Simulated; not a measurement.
# Calculated records

### Molecular dynamics of C(110) slab, H on the bottom face (180 atoms)

The cell holds 180 atoms: 150 C and 30 H. Cell: a = 12.611 Å, b = 10.701 Å, c = 17.934 Å, α = 90.0°, β = 90.0°, γ = 90.0°. It derives from C (diamond-structure). diamond-structure C (a = 3.567 A), (110) slab of 5 atomic planes, 5 x 3 surface cells, H on the broken bonds of the bottom face, 12 A of vacuum; displaced by a Gaussian of 0.02 A. Regions: slab, 150 atoms (150 C); hydrogen, 30 atoms (30 H). Vacuum lies along c.

- method: Kohn-Sham DFT, PBE+D3(BJ), PAW (set soft_2), plane waves
- program: unnamed code
- settings of one run: cutoff 420 eV, 1×1×1 k-mesh, Gaussian occupations, smearing width 0.025 eV, threads 4, repeats 1×1×1
- cost: 3 runs, 24 min in all on 4 threads of Arm Neoverse V2, shared host (the runs of this entry)
- notes: One k-point samples the zone, so gaps and level spacings can miss the band edges. The program’s warnings: xc potential rough in thin density. The run spans 0.04 ps, too short for its means to be equilibrium values. The main run has no spin polarisation, so any moments at edges, vacancies or dangling bonds can’t form in it.
- mean temperature, second half: 1076 K
- temperature swing, second half: 160.7 K
- slope of the conserved energy against time, by least squares: -0.6521 meV/atom/ps
- free energy per atom: -211.4966 eV/atom
- r.m.s. force component: 1.502 eV/Å
- spacing of highest filled and lowest empty level: 0.2843 eV
- wall time of the 3 DFT runs: 24 min

Over the second half of 40 fs the temperature averages 1076 K with swings of 161 K r.m.s. The conserved energy stays within 0.086 meV/atom, peak to peak. The mean temperature of 1076 K lies well off the 900 K of the input, so the thermostat hasn't yet brought the run to equilibrium.

[Hosts, paths, dates, database ids (printed as entryN), source tags and the programs' standing remarks are cut or masked in the printed files.]
